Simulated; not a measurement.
# Offsets and T(E) for ZrS2/MgBr2, part 4 of 4

Is the second crystal in ZrS2/MgBr2 a barrier for electrons, for holes, or both? The lead is ZrS2 1T layers and the layer set into it MgBr2 1T layers, on a common net of side 3.75 Å (+2.2 % and -2.1 % against typed lattice constants near PBE's). Layer spacings come from each crystal relaxed along the normal on that net, and the joins take the mean spacing. The first steps treat the bulk crystals alone. r2SCAN has lattice constants of its own, so the true strain differs.

r2SCAN+D3(BJ) DFT, plane waves, PAW files (the session's first sound run).

So far. Step 10 (Relaxation): The largest force component on a free atom ends at 0.011 eV/Å. Step 11 (T(E) with relaxed joins, stack ZrS2 12 / MgBr2 6 …): At the listed wavevectors the lead's channels close after +0.12 eV and open again at +1.44 eV (grid energies). At +1.64 eV, 0.2 eV over the upper of these grid energies, the mean transmission is 0, and at -0.08 eV it is 0.0020. In the worse lead the potential repeats within 15 meV, which the program lets pass.

## Step 12: Band offsets on the relaxed joins

This step: Band offsets by the line-up of averaged potentials, r2SCAN DFT, plane waves, PAW files.

The spacings at the joins set the interface dipole, so the alignment is repeated on the relaxed stack.

The input, align.yaml:

```yaml
offset:
  left: { bulk: { run: ZrS2.run }, window: [6.319, 14.084], period: 5.7855 }
  right:
    bulk: { run: MgBr2.run }
    window: [24.803, 31.137]
    period: 6.3348
  interface: { run: relaxed.run, axis: 3 }
```

Run with:

```sh
$ dft align-bands align.yaml -- --threads 4 --pin off
```

Numbers of over 12 decimals in the logs are rounded to 6 here.

Output:

```text
valence offset -1.167 eV, conduction offset +3.026 eV (right less left)
[...]
line-up +0.8313 eV
```

Run time: 0.09 s. Hardware: 4 threads of Intel Xeon Platinum 8488C (Sapphire Rapids), shared host.

The valence offset is -1.17 eV. Inside the windows the averaged potential varies by 0.0018 eV at most, within the program's limit of 0.03 eV. By hand: the valence edge lies +2.910 eV from the mean potential in the first crystal and +0.912 eV in the second, and the means differ by +0.831 eV across the join, so the offset is (+0.912) − (+2.910) + (+0.831) = -1.167 eV.

## Step 13: A check of the settings: kpoints.mp_grid.grid = [12, 12, 1]

This step: r2SCAN DFT, plane waves, PAW files; ballistic transmission by layer matching, the first crystal as both leads; changed: kpoints.mp_grid.grid = [12, 12, 1].

System of this step: ZrS2 (12) / MgBr2 (3). The cell holds 15 atoms: 8 S, 4 Zr, 2 Br and 1 Mg. Cell: a = 3.750 Å, b = 3.750 Å, c = 29.477 Å, α = 90.0°, β = 90.0°, γ = 120.0°. Regions: 0: ZrS2, 12 atoms (8 S and 4 Zr); 1: MgBr2, 3 atoms (2 Br and 1 Mg). The structure's axis is c.

This run repeats an earlier one, its twin (the barrier run, ZrS2 12 / MgBr2 3), with one setting changed (kpoints.mp_grid.grid; files written aside). It is meant to test whether the SCF mesh is converged. Where the input is shown as a difference, that is against the step before, not the twin.

The input, input.yaml:

```yaml
crystal:
  lattice:
    - [3.75, 0.0, 0.0]
    - [-1.875, 3.2475952642, 0.0]
    - [0.0, 0.0, 29.4768103547]
  atoms:
    - { symbol: S, position: [0.3333333333, 0.6666666667, 0.0] }
    - { symbol: Zr, position: [0.0, 0.0, 0.047613807] }
    - { symbol: S, position: [0.6666666667, 0.3333333333, 0.0952276141] }
    - { symbol: S, position: [0.3333333333, 0.6666666667, 0.1962728482] }
    - { symbol: Zr, position: [0.0, 0.0, 0.2438866553] }
    - { symbol: S, position: [0.6666666667, 0.3333333333, 0.2915004623] }
    - { symbol: S, position: [0.3333333333, 0.6666666667, 0.3925456965] }
    - { symbol: Zr, position: [0.0, 0.0, 0.4401595035] }
    - { symbol: S, position: [0.6666666667, 0.3333333333, 0.4877733105] }
    - { symbol: S, position: [0.3333333333, 0.6666666667, 0.5888185447] }
    - { symbol: Zr, position: [0.0, 0.0, 0.6364323517] }
    - { symbol: S, position: [0.6666666667, 0.3333333333, 0.6840461588] }
    - { symbol: Br, position: [0.3333333333, 0.6666666667, 0.7903109386] }
    - { symbol: Mg, position: [0.0, 0.0, 0.8420230794] }
    - { symbol: Br, position: [0.6666666667, 0.3333333333, 0.8937352202] }
kpoints:
  mp_grid: { grid: [12, 12, 1] }
scf:
  occupations: { method: fixed }
  max_iter: 120
hamiltonian:
  xc: r2scan
output:
  eigenvalues: true
  transmission:
    leads: [[4, 7]]
    kpoints: [[0.0, 0.0], [0.0, 0.5]]
    e_range: [-1.5, 3.3]
    de: 0.06
  write_potential: true
  write_density: true
  volumetric_format: npy
```

Run with:

```sh
$ dft run input.yaml --threads 4 --pin off --max-ram 10240MiB --backend cpu --events-out ev --progress --plain --runs-dir out
```

Output:

```text
[...]
Crystal: 15 atoms, lattice volume = 358.983 Å³
Basis set: ecut = 500 eV, 9083 PW (Γ), exchange–correlation on 120×120×864 points (64 copies of the dense FFT grid, shifted against one another)
Bands: 75, of which v1, the nominal top of the filled ones, is band 60 counted from 1 (59 counted from 0)
Symmetry: 12 space group operations
[...]
k-points: 19 of 144
[...]
SCF iter   1: F=—  HF=-31565.202488 eV  |F-HF|=—  |Δ(HF+E_count)|=         —  Δρ=6.94e-3  dr2=3.81e-1  dr2_τ=1.43e-1  ethr=1.77e-3  ⟨swp⟩=5.0  Hψ=4699  notcnv=0  defer=233
[...]
SCF iter   9: F=-31565.303795 eV  HF=-31565.303795 eV  |F-HF|=3.20e-8  |Δ(HF+E_count)|=   1.11e-8  Δρ=2.32e-6  dr2=5.21e-8  dr2_τ=1.60e-9  ethr=8.33e-11  ⟨swp⟩=12.3  Hψ=6048  notcnv=0
SCF 1 converged in 9 iterations: F = -31565.303795 eV  dr2 = 5.21e-8
[...]
transmission: 10 of 100 steps passed
transmission: 20 of 100 steps passed
[...]
transmission: 100 of 100 steps passed
SCF converged after 9 iterations
Free energy (F): -31565.303795 eV
[...]
Internal energy: -31565.303795 eV  (E = F + TS)
E sigma→0 (E₀):  -31565.303795 eV
Fermi energy:    5.896646 eV
[...]
--- Band table (eV; the first three rows and the last of 19) ---
  k-point 0: bands = [... 56 lower, 5.5769, 5.6125, 5.6125, 5.8784, 7.6169, 7.6169, 7.6274, 7.6274, ... 11 higher]
  k-point 1: bands = [... 56 lower, 5.4052, 5.4460, 5.5405, 5.8966, 7.6864, 7.7035, 7.7264, 7.7454, ... 11 higher]
  k-point 2: bands = [... 56 lower, 5.1130, 5.3964, 5.6249, 5.8302, 7.6921, 7.7154, 7.7441, 7.7686, ... 11 higher]
  k-point 18: bands = [... 56 lower, 4.1767, 4.1767, 4.2667, 4.4067, 8.1583, 8.2013, 8.2510, 8.2935, ... 11 higher]
--- Transmission ---
  basis      : 121 plane waves across, 50 finite elements along
  points     : 2, as listed
[...]
channels       : 0.000000e0 a spin
[...]
slowest decay  : 0.1899 /Å at (0.0000, 0.0000)
  junction   : crystal 0 to crystal 0, 10.08 to 33.77 Å
    transmission   : 0.000000e0 a spin
[...]
```

It took 18 s on 4 threads; peak memory 2.1 GiB; 69 s of CPU time.

Numbers from this step:

```yaml
free_energy: -31565.3038 eV
fermi_energy: 5.897 eV
gap_on_the_k_mesh: 1.391 eV
```

One spin. The transmission, mean over the listed wavevectors by energy, zero at the highest filled level on the SCF mesh:

| energy (eV) | transmission, mean over the listed wavevectors |
| --- | --- |
| -1.50 | 0.140 |
| -1.38 | 0.200 |
| -1.32 | 0.207 |
| -1.26 | 0.203 |
| -1.14 | 0.185 |
| -0.96 | 0.178 |
| -0.84 | 0.169 |
| -0.72 | 0.156 |
| -0.60 | 0.140 |
| -0.48 | 0.122 |
| -0.36 | 0.102 |
| -0.18 | 0.0667 |
| -0.06 | 0.0402 |
| 0.00 | 0.0259 |
| 0.06 | 0.0110 |
| 0.18 | 0 |
| 0.30 | 0 |
| 0.42 | 0 |
| 0.60 | 0 |
| 0.72 | 0 |
| 0.84 | 0 |
| 0.96 | 0 |
| 1.08 | 0 |
| 1.20 | 0 |
| 1.38 | 1.6e-4 |
| 1.50 | 0 |
| 1.62 | 0 |
| 1.74 | 1.3e-5 |
| 1.86 | 0 |
| 1.98 | 0 |
| 2.16 | 0 |
| 2.28 | 0 |
| 2.40 | 0 |
| 2.52 | 0 |
| 2.64 | 0 |
| 2.76 | 0 |
| 2.94 | 0.0673 |
| 3.06 | 0.00369 |
| 3.18 | 0 |
| 3.30 | 0 |

The mean transmission between -1.50 and +3.30 eV is 0.0471 against 0.0475 in the twin: no change within 1 %, at 1.4 times the CPU time.

## Step 14: Summary of results

```json
{
 "valence-band offset (barrier less lead)": "-1.17 eV",
 "conduction-band offset (barrier less lead)": "3.03 eV",
 "valence-band offset, relaxed joins": "-1.17 eV",
 "conduction-band offset, relaxed joins": "3.03 eV"
}
```

In words: On joins as laid the valence offset is -1.17 eV and the conduction offset +3.03 eV. The second crystal's gap straddles the lead's (type I), so it is a barrier for electrons and for holes. Relaxing the joins leaves the cell's gap unchanged within 5 meV. The offsets join the lowest edges, whatever their valley, so carriers of one wavevector can meet a higher barrier. On relaxed joins the offsets are -1.17 and +3.03 eV, of the same type. r2SCAN still narrows gaps, if less than LDA and GGA do, and that error enters the offsets. The transmission is the mean over the listed wavevectors alone, without spin-orbit coupling.

[Logs are printed without paths, hosts, clocks, repeated set-up lines and the standing remarks that a program may print on its own settings, such as how far it seeks lower states.]

[Hosts, paths, dates, database ids (printed as entryN), source tags and the programs' standing remarks are cut or masked in the printed files.]
